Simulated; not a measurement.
System: 1T-SnSTe monolayer.

The cell holds 3 atoms: 1 Te, 1 Sn and 1 S. Cell: a = 3.846 Å, b = 3.846 Å, c = 21.333 Å, α = 90.0°, β = 90.0°, γ = 120.0°. Vacuum lies along c.

```xyz
3
Lattice="3.8461 0.0000 0.0000 -1.9230 3.3308 0.0000 0.0000 0.0000 21.3328" Properties=species:S:1:pos:R:3
Te    1.9230    1.1103    9.0000
Sn    0.0000    0.0000   10.9074
S     0.0000    2.2205   12.3328
```

Computed with an electronic-structure code: plane-wave DFT, PBE-D3(BJ), built-in PAW (set soft_1); PAW set soft_1. Settings: cutoff 420 eV, 12×12×1 k-mesh, smearing width 0.02585 eV, 1 layers, stack 1T-SnSTe monolayer, PAW set soft 1. Spin-orbit coupling is left out, which matters for the bands of elements this heavy.

Predict the electronic bands.

An even count of 36 valence electrons could fill 18 bands, but bands overlap in energy here, so the system is a metal. Of the bands kept, 3 cross the Fermi level on this path.

The electronic bands at the labelled points (eV, zero at the Fermi level):

| point | band 15 | band 16 | band 17 | band 18 | band 19 | band 20 | band 21 | band 22 |
| --- | --- | --- | --- | --- | --- | --- | --- | --- |
| Γ | -1.94 | -1.94 | 0.29 | 0.29 | 0.50 | 3.00 | 3.68 | 3.68 |
| halfway | -2.60 | -2.52 | -1.74 | -0.29 | 0.84 | 3.10 | 4.46 | 4.49 |
| M | -3.13 | -3.13 | -1.62 | -0.72 | -0.30 | 3.19 | 3.98 | 4.45 |
| halfway | -3.92 | -3.25 | -1.71 | -1.48 | 0.43 | 3.93 | 4.14 | 4.31 |
| K | -4.13 | -4.04 | -1.94 | -1.47 | 0.57 | 3.73 | 4.32 | 5.00 |
| halfway | -3.56 | -2.32 | -1.76 | -0.99 | 1.18 | 3.74 | 3.77 | 4.71 |
| Γ | -1.94 | -1.94 | 0.29 | 0.29 | 0.50 | 3.00 | 3.68 | 3.68 |

The electronic bands as a text plot (rows in eV, shown from -7.8 to 3.7 only):

```
    3.4 |***          ******  ****          *******   ***********
    3.0 |** **********      **                                 **
    2.5 |
    2.0 |
    1.5 |
    1.0 |   ********                            *************
    0.6 |***        **            **************             ****
    0.1 |********     ****     ***                        *******
   -0.4 |   *    ******** *****                        ***   **
   -0.9 |    **          *******                    ***   ***
   -1.3 |      *                ********************     *
   -1.8 |************************************** *****************
   -2.3 |***********                           *   ****   *******
   -2.8 |    **    ******                       ***    ******
   -3.3 |      **     ***************        ***      ****
   -3.7 |        ***             *** **** ***   *******
   -4.2 |           **              ************ ***
   -4.7 |             ****        ***************
   -5.2 |                 ********
   -5.7 |
   -6.1 |********                                        ********
   -6.6 |        ****                               *****
   -7.1 |            ****                       ****
   -7.6 |                ***********************
         Γ                   M           K                      Γ
```

Measured cost of this study's runs, whether or not they are used above (PBE-D3(BJ), SnTeS, 3 atoms, k-mesh 12×12×1, cutoff 420 eV), all on 2 threads of Arm Neoverse V1, shared host:

| run | runs | wall time |
| --- | --- | --- |
| cell relaxation | 1 | 91 s |
| SCF, bands and DOS | 1 | 14 s |
| SCF and bands | 2 | 14 to 15 s each |

[Logs are printed without paths, hosts, clocks, repeated set-up lines and the standing remarks that a program may print on its own settings, such as how far it seeks lower states.]

[Hosts, paths, dates, database ids (printed as entryN), source tags and the programs' standing remarks are cut or masked in the printed files.]

[Maps of the electrostatic potential energy from the program leave out the sawtooth potential of an applied field or a dipole correction, so their vacuum need not be flat; planar profiles and work functions include it.]
